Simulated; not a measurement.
# Simulated STM of Hf(0001)-(√3×√3)R30°-Cl, fcc site, part 2 of 2

What would an STM show on Hf(0001)-(√3×√3)R30°-Cl, fcc site at several biases?

Plane-wave DFT, LDA, built-in PAW (the session's first sound run).

So far, work function, upper face (eV): step 2 (relaxing the slab) 4.15; step 3 (band densities for the images) 4.15.

### 4. Another functional: hamiltonian.xc = "r2scan"

This step: plane-wave DFT, r2SCAN, built-in PAW; Tersoff-Hamann images, but for the change named below.

The geometry is kept and the functional is r2SCAN; other changes against the main runs: but for the change named below files and cutoff 420 → 500.

Contents of input.yaml:

```yaml
crystal:
  lattice:
    - [5.5425625842, 0.0, 0.0]
    - [2.7712812921, 4.8, 0.0]
    - [0.0, 0.0, 26.7305330047]
  atoms:
    - { symbol: Hf, position: [0.0, 0.3333333333, 0.3179884216] }
    - { symbol: Hf, position: [0.3333333333, 0.6666666667, 0.3179884216] }
    - { symbol: Hf, position: [0.6666666667, 0.0, 0.3179884216] }
    - { symbol: Hf, position: [1.7e-09, 0.0, 0.4126816326] }
    - { symbol: Hf, position: [0.3333333333, 0.3333333317, 0.4126816326] }
    - { symbol: Hf, position: [0.666666665, 0.6666666683, 0.4126816326] }
    - { symbol: Hf, position: [0.0046887648, 0.3286445685, 0.5063673291] }
    - { symbol: Hf, position: [0.3333333333, 0.6713554315, 0.5063673291] }
    - { symbol: Hf, position: [0.6619779018, 0.0, 0.5063673291] }
    - { symbol: Hf, position: [-0.012923705, 0.0, 0.5925842384] }
    - { symbol: Hf, position: [0.3333333333, 0.3462570384, 0.5925842384] }
    - { symbol: Hf, position: [0.6795903717, 0.6537429616, 0.5925842384] }
    - { symbol: Cl, position: [0.3333333333, 1.0, 0.6562550161] }
kpoints:
  mp_grid: { grid: [12, 12, 1] }
hamiltonian:
  xc: r2scan
scf:
  occupations: { method: fermi_dirac, width: 0.05 }
  convergence: { dr2_threshold: 1.0e-09 }
  n_extra_bands: 26
efield:
  axis: 3
  dipole_correction: true
  ramp_position: 0.97
  ramp_width: 0.06
output:
  band_densities: [{ e_range: [-0.5, 0] }, { e_range: [0, 0.5] }]
  write_potential: true
  write_density: true
  volumetric_format: npy
```

The run is started by

```bash
dft run input.yaml --threads 4 --pin off --max-ram 6144MiB --backend cpu --events-out ev --progress --plain --runs-dir out
```

Elapsed: 2.9 min, on 4 threads of Arm Neoverse V2, shared host; peak memory 5.3 GiB; 11 min of CPU time.

Numbers from this step:

```yaml
energy_at_zero_smearing: -189877.3062 eV
work_function_upper_face: 3.903 eV
work_function_lower_face: 4.539 eV
dipole_along_the_normal: 0.09348 e·Å
decay_constant_at_minus_0p5_v: 1.167 Å⁻¹
decay_constant_at_plus_0p5_v: 1.090 Å⁻¹
step_between_the_vacuum_levels: -0.6358 eV
```

Tip height over the top atom over a1 and a2. Constant current at the density 4.340e-05 e/Å^3, sample bias -0.5 V.

Values in Å, 12 rows by 16 columns, each cell a mean:
```
2.50 2.38 2.21 2.12 2.15 2.19 2.19 2.11 2.01 2.07 2.28 2.47 2.57 2.62 2.62 2.58
2.59 2.50 2.34 2.16 2.05 2.06 2.12 2.13 2.10 2.14 2.28 2.44 2.56 2.63 2.65 2.64
2.67 2.62 2.51 2.36 2.16 2.01 2.02 2.10 2.17 2.25 2.35 2.47 2.57 2.64 2.69 2.69
2.71 2.69 2.62 2.54 2.42 2.29 2.22 2.23 2.29 2.36 2.43 2.51 2.59 2.65 2.70 2.71
2.71 2.71 2.68 2.63 2.57 2.51 2.46 2.45 2.46 2.49 2.53 2.56 2.60 2.64 2.68 2.70
2.66 2.67 2.67 2.65 2.63 2.61 2.59 2.59 2.60 2.61 2.62 2.62 2.62 2.63 2.64 2.65
2.57 2.57 2.58 2.59 2.60 2.61 2.63 2.65 2.67 2.68 2.69 2.67 2.65 2.62 2.59 2.57
2.43 2.40 2.41 2.44 2.48 2.53 2.57 2.63 2.67 2.70 2.72 2.71 2.68 2.62 2.55 2.48
2.31 2.19 2.14 2.19 2.27 2.35 2.43 2.53 2.60 2.67 2.70 2.71 2.69 2.63 2.54 2.42
2.29 2.09 1.98 2.03 2.11 2.16 2.22 2.33 2.45 2.57 2.64 2.68 2.68 2.64 2.55 2.43
2.35 2.18 2.06 2.09 2.14 2.15 2.11 2.09 2.19 2.39 2.52 2.61 2.64 2.63 2.57 2.48
2.44 2.29 2.15 2.13 2.18 2.21 2.17 2.05 1.98 2.16 2.37 2.52 2.60 2.62 2.60 2.53
```
Columns: a1 from 0 to 0.978; rows upwards: a2 from 0 to 0.978.

Tip height over the top atom over a1 and a2. Constant current at the density 6.027e-05 e/Å^3, sample bias +0.5 V.

Ten even steps from '_' (1.95 Å) to '@' (2.72 Å):
```
##**==--::::::------::..__..--++**##%%%%%%%%##
####++==::::::::--::::......::==**##%%%%%%%%%%
%%##**++--......::::::::..::--==**##%%%%@@@@%%
%%%%##**==::____....::::::----++**##%%%%@@@@@@
@@%%%%##++==::____....::----==++**##%%@@@@@@@@
@@@@%%%%##++--::....::----==++**####%%@@@@@@@@
@@@@@@%%##**++==--::----==++****##%%%%@@@@@@@@
@@@@@@@@%%####**++====++++****####%%%%@@@@@@@@
@@@@@@@@@@%%####**********########%%%%@@@@@@@@
@@@@@@@@@@%%%%%%############%%%%%%%%%%%%@@@@@@
@@@@@@@@@@@@%%%%%%%%%%%%%%%%%%%%%%%%%%%%%%@@@@
%%%%%%%%%%%%%%%%%%%%%%%%@@@@@@@@@@%%%%%%%%%%%%
####%%%%%%%%%%%%%%%%@@@@@@@@@@@@@@@@%%%%%%%%##
##**##########%%%%%%@@@@@@@@@@@@@@@@@@%%%%####
**++++++****######%%%%@@@@@@@@@@@@@@@@%%####**
++==--====++++****##%%%%@@@@@@@@@@@@@@%%##**++
==--::::::--====++**####%%@@@@@@@@@@@@%%%%**++
==::..____..::--==++++**##%%@@@@@@@@@@%%%%##++
++--..____..::::::--==++**##%%%%@@@@@@%%%%##**
++--::......::::::::::--++**##%%%%@@@@%%%%##**
**==--....::::::::::....--==**##%%%%%%%%%%##**
**++--::::::------::..__..--++**##%%%%%%%%%%##
##**==--::::::----::..____..--++####%%%%%%%%##
```
Columns: a1 from 0 to 0.978; rows upwards: a2 from 0 to 0.978.

The work function comes to 3.90 eV, -0.24 eV from the first level.

### 5. Another functional: hamiltonian.xc = "pbe"

This step: plane-wave DFT, PBE, built-in PAW; Tersoff-Hamann images, but for the change named below.

The geometry is kept and the functional is PBE; other changes against the main runs: but for the change named below files.

input.yaml, as its differences from that of step 4:

```diff
@@ -22,3 +22,3 @@
 hamiltonian:
-  xc: r2scan
+  xc: pbe
 scf:
```

The job ended after 1.8 min (4 threads; peak memory 4.1 GiB; 7.3 min of CPU time).

This step gave:

* energy at zero smearing: -189733.0418 eV
* work function, upper face: 3.887 eV
* work function, lower face: 4.410 eV
* dipole along the normal: 0.07681 e·Å
* decay constant at -0.5 V: 1.140 Å⁻¹
* decay constant at +0.5 V: 1.066 Å⁻¹
* step between the vacuum levels: -0.5224 eV

Tip height over the top atom over a1 and a2. Constant current at the density 4.987e-05 e/Å^3, sample bias -0.5 V.

Values in Å, 12 rows by 16 columns, each cell a mean:
```
2.54 2.44 2.30 2.18 2.15 2.19 2.21 2.19 2.11 2.11 2.25 2.41 2.54 2.60 2.62 2.61
2.61 2.54 2.43 2.27 2.11 2.08 2.12 2.16 2.17 2.19 2.29 2.41 2.54 2.61 2.65 2.65
2.67 2.63 2.55 2.44 2.26 2.13 2.09 2.14 2.22 2.28 2.36 2.45 2.55 2.62 2.66 2.68
2.70 2.68 2.64 2.58 2.48 2.39 2.33 2.31 2.35 2.40 2.45 2.51 2.57 2.63 2.67 2.69
2.69 2.69 2.67 2.64 2.59 2.54 2.51 2.49 2.50 2.52 2.54 2.56 2.60 2.62 2.65 2.67
2.64 2.65 2.65 2.64 2.63 2.61 2.60 2.60 2.60 2.61 2.62 2.62 2.62 2.62 2.62 2.63
2.54 2.54 2.55 2.57 2.58 2.60 2.61 2.64 2.66 2.68 2.68 2.67 2.65 2.62 2.59 2.56
2.43 2.39 2.39 2.42 2.47 2.51 2.55 2.60 2.65 2.68 2.70 2.70 2.67 2.63 2.57 2.50
2.34 2.22 2.17 2.21 2.29 2.35 2.42 2.50 2.58 2.64 2.68 2.69 2.68 2.64 2.58 2.48
2.33 2.16 2.05 2.07 2.14 2.19 2.23 2.30 2.42 2.52 2.60 2.65 2.66 2.64 2.59 2.50
2.39 2.24 2.13 2.13 2.18 2.20 2.17 2.14 2.20 2.35 2.48 2.57 2.63 2.63 2.60 2.53
2.46 2.33 2.21 2.17 2.21 2.24 2.21 2.14 2.05 2.16 2.34 2.48 2.58 2.61 2.61 2.56
```
Columns: a1 from 0 to 0.95; rows upwards: a2 from 0 to 0.95.

Tip height over the top atom over a1 and a2. Constant current at the density 6.766e-05 e/Å^3, sample bias +0.5 V.

Ten even steps from '_' (2.05 Å) to '@' (2.69 Å):
```
##**++--::::::::::::____..==**##%%%%%%%%
%%##**==::....::::::....::==++##%%%%%%%%
%%%%##++--..____..::::::--==**##%%%%@@@@
@@%%##**==::______..::--==++**##%%@@@@@@
@@@@%%##**==::....::--==++++**##%%@@@@@@
@@@@@@%%##**++------==++++**####%%@@@@@@
@@@@@@@@%%##**++++++++****####%%%%@@@@@@
@@@@@@@@%%%%####******######%%%%%%@@@@@@
@@@@@@@@@@%%%%%%######%%%%%%%%%%%%%%%%@@
%%%%@@@@%%%%%%%%%%%%%%%%@@@@%%%%%%%%%%%%
####%%%%%%%%%%%%%%%%@@@@@@@@@@@@%%%%%%##
******######%%%%%%@@@@@@@@@@@@@@%%%%####
++++++++****####%%%%@@@@@@@@@@@@@@%%##**
++------==++++**####%%@@@@@@@@@@@@%%##**
==::....::--==++++**##%%@@@@@@@@@@%%##**
==::______..::--==++**##%%@@@@@@@@%%##**
++--..____..::::::--==**##%%%%@@@@%%%%##
**==::....::::::....::==++##%%%%%%%%%%##
**++--::::::::::::____..==**##%%%%%%%%##
##++==::::::::--::..____::==**##%%%%%%%%
```
Columns: a1 from 0 to 0.95; rows upwards: a2 from 0 to 0.95.

The work function comes to 3.89 eV, -0.26 eV from the first level.

### 6. Varying the input

This step: plane-wave DFT, LDA, built-in PAW; Tersoff-Hamann images.

A run with a changed input: it repeats the earlier run that gave the images with kpoints.mp_grid.grid from [12, 12, 1] to [3, 3, 1]; its output block differs too.

input.yaml, as its differences from that of step 5:

```diff
@@ -20,5 +20,5 @@
 kpoints:
-  mp_grid: { grid: [12, 12, 1] }
+  mp_grid: { grid: [3, 3, 1] }
 hamiltonian:
-  xc: pbe
+  xc: lda
 scf:
```

The job ended after 16 s (4 threads; peak memory 1.9 GiB; 62 s of CPU time).

| quantity | this run | earlier run | difference |
| --- | --- | --- | --- |
| work function, upper face (eV) | 4.135 | 4.148 | -0.012 |
| work function, lower face (eV) | 4.564 | 4.583 | -0.019 |
| dipole along the normal (e·Å) | 0.06295 | 0.06404 | -0.0011 |
| decay constant at -0.5 V (Å⁻¹) | 1.229 | 1.179 | 0.050 |
| corrugation at -0.5 V, setpoint from 2.5 Å (Å) | 0.3656 | 0.6377 | -0.27 |
| decay constant at +0.5 V (Å⁻¹) | 1.115 | 1.109 | 0.0056 |
| corrugation at +0.5 V, setpoint from 2.5 Å (Å) | 0.7651 | 0.5949 | 0.17 |

What moves beyond 0.01 in its unit (for the dipole 0.5 % and 5e-5 e·Å, for corrugations under 0.1 Å a tenth of their size): corrugation at -0.5 V, setpoint from 2.5 Å (-0.272 Å), corrugation at +0.5 V, setpoint from 2.5 Å (+0.17 Å), decay constant at -0.5 V (+0.0499 Å⁻¹), dipole along the normal (-0.00109 e·Å) and work function, lower face (-0.0195 eV), among others.

The change shows in the results, which are not taken further.

### 7. The same run with other settings: hamiltonian.hubbard and hamiltonian.xc = "rpbe"

This step: plane-wave DFT, LDA, built-in PAW; Tersoff-Hamann images, but for the change named below.

Another changed input: it repeats the earlier run that gave the images with hamiltonian.hubbard to sites: [species: Hf, l: d, u_eff: 1.0], double_counting: amf and hamiltonian.xc from lda to rpbe; its output block differs too.

input.yaml, as its differences from that of step 6:

```diff
@@ -20,5 +20,6 @@
 kpoints:
-  mp_grid: { grid: [3, 3, 1] }
+  mp_grid: { grid: [12, 12, 1] }
 hamiltonian:
-  xc: lda
+  xc: rpbe
+  hubbard: { sites: [{ species: Hf, l: d, u_eff: 1.0 }], double_counting: amf }
 scf:
```

It took 2.7 min on 4 threads; peak memory 5.3 GiB.

This step gave:

```yaml
energy_at_zero_smearing: -189886.0685 eV
work_function_upper_face: 3.745 eV
work_function_lower_face: 4.265 eV
dipole_along_the_normal: 0.07648 e·Å
decay_constant_at_minus_0p5_v: 1.120 Å⁻¹
decay_constant_at_plus_0p5_v: 1.044 Å⁻¹
step_between_the_vacuum_levels: -0.5202 eV
```

Tip height over the top atom over a1 and a2. Constant current at the density 5.466e-05 e/Å^3, sample bias -0.5 V.

Ten even steps from '0' (2.01 Å) to '9' (2.71 Å):
```
76421122220024678888
87532112221124678888
88653100111234678899
98764200012235678999
99876431122345678999
99987654334456778999
99998766555667788999
99999877767777788999
99999888888888888899
88998888888899888888
88888888899999998888
76777778899999999877
65556677889999999876
54334456778999999876
43112234567899999876
42000122356789999876
53100111234678899886
53211222112467888887
64211222200246788887
65322233210025678887
```
Columns: a1 from 0 to 0.95; rows upwards: a2 from 0 to 0.95.

Tip height over the top atom over a1 and a2. Constant current at the density 7.710e-05 e/Å^3, sample bias +0.5 V.

Ten even steps from '0' (2.04 Å) to '9' (2.69 Å):
```
76532122210024678888
87642111221124578888
88753100112234678899
98765200012345678999
99876421123456678999
99987653334556778999
99998765555667788999
99998877666777888999
99999888778888888889
88998888888899888888
78888888889999998887
66677788899999998877
55556677889999999876
53334556778999999876
42112345667899999876
52000123456789999876
53100112234678899887
64211122112457888887
65321222100246788887
75422222210024678888
```
Columns: a1 from 0 to 0.95; rows upwards: a2 from 0 to 0.95.

| quantity | this run | earlier run | difference |
| --- | --- | --- | --- |
| work function, upper face (eV) | 3.745 | 4.148 | -0.40 |
| work function, lower face (eV) | 4.265 | 4.583 | -0.32 |
| dipole along the normal (e·Å) | 0.07648 | 0.06404 | 0.012 |
| decay constant at -0.5 V (Å⁻¹) | 1.120 | 1.179 | -0.059 |
| corrugation at -0.5 V, setpoint from 2.5 Å (Å) | 0.7022 | 0.6377 | 0.064 |
| decay constant at +0.5 V (Å⁻¹) | 1.044 | 1.109 | -0.066 |
| corrugation at +0.5 V, setpoint from 2.5 Å (Å) | 0.6619 | 0.5949 | 0.067 |

What moves beyond 0.01 in its unit (for the dipole 0.5 % and 5e-5 e·Å, for corrugations under 0.1 Å a tenth of their size): work function, upper face (-0.402 eV), dipole along the normal (+0.0124 e·Å), work function, lower face (-0.318 eV), corrugation at +0.5 V, setpoint from 2.5 Å (+0.067 Å) and decay constant at +0.5 V (-0.0656 Å⁻¹), among others.

### 8. Outcome

```json
{"work function": "4.15 eV", "filled states, sample bias -0.1 V, setpoint the mean density at 2.5 Å": "corrugation 0.70 Å, highest 1.8 Å off the nearest upper atom (Hf)", "filled states, sample bias -0.1 V, setpoint the mean density at 4 Å": "corrugation 0.90 Å, highest 1.8 Å off the nearest upper atom (Hf)", "filled states, sample bias -0.5 V, setpoint the mean density at 2.5 Å": "corrugation 0.64 Å, highest 1.8 Å off the nearest upper atom (Hf)", "filled states, sample bias -0.5 V, setpoint the mean density at 4 Å": "corrugation 0.76 Å, highest 1.8 Å off the nearest upper atom (Hf)", "filled states, sample bias -1 V, setpoint the mean density at 2.5 Å": "corrugation 0.46 Å, highest 1.8 Å off the nearest upper atom (Hf)", "filled states, sample bias -1 V, setpoint the mean density at 4 Å": "corrugation 0.51 Å, highest 1.8 Å off the nearest upper atom (Hf)", "empty states, sample bias +0.1 V, setpoint the mean density at 2.5 Å": "corrugation 0.61 Å, highest 1.8 Å off the nearest upper atom (Hf)", "empty states, sample bias +0.1 V, setpoint the mean density at 4 Å": "corrugation 0.42 Å, highest 1.8 Å off the nearest upper atom (Hf)", "empty states, sample bias +0.5 V, setpoint the mean density at 2.5 Å": "corrugation 0.59 Å, highest 1.8 Å off the nearest upper atom (Hf)", "empty states, sample bias +0.5 V, setpoint the mean density at 4 Å": "corrugation 0.52 Å, highest 1.8 Å off the nearest upper atom (Hf)", "empty states, sample bias +1 V, setpoint the mean density at 2.5 Å": "corrugation 0.51 Å, highest 1.8 Å off the nearest upper atom (Hf)", "empty states, sample bias +1 V, setpoint the mean density at 4 Å": "corrugation 0.46 Å, highest 1.8 Å off the nearest upper atom (Hf)"}
```

**Reading.** The bright spots lie over a site between the upper atoms in the filled states and over a site between the upper atoms in the empty states, with corrugations from 0.42 to 0.90 Å. Between 3 and 5 Å the density falls as exp(−2κz) with κ from 1.08 to 1.20 Å⁻¹, so the current drops by a factor of 8.6 to 11 per ångström. Windows of 0.1 eV or less hold few states of the mesh, so their images are sensitive to sampling. The Tersoff-Hamann model takes an s-wave tip and leaves out forces between tip and sample. Images nearer than 3 Å are at the edge of what it can describe. The in-plane cell was held at the value typed in, not relaxed. Spin-orbit coupling is left out, which matters for the bands of elements this heavy.

[Logs are printed without paths, hosts, clocks, repeated set-up lines and the standing remarks that a program may print on its own settings, such as how far it seeks lower states.]

[Hosts, paths, dates, database ids (printed as entryN), source tags and the programs' standing remarks are cut or masked in the printed files.]
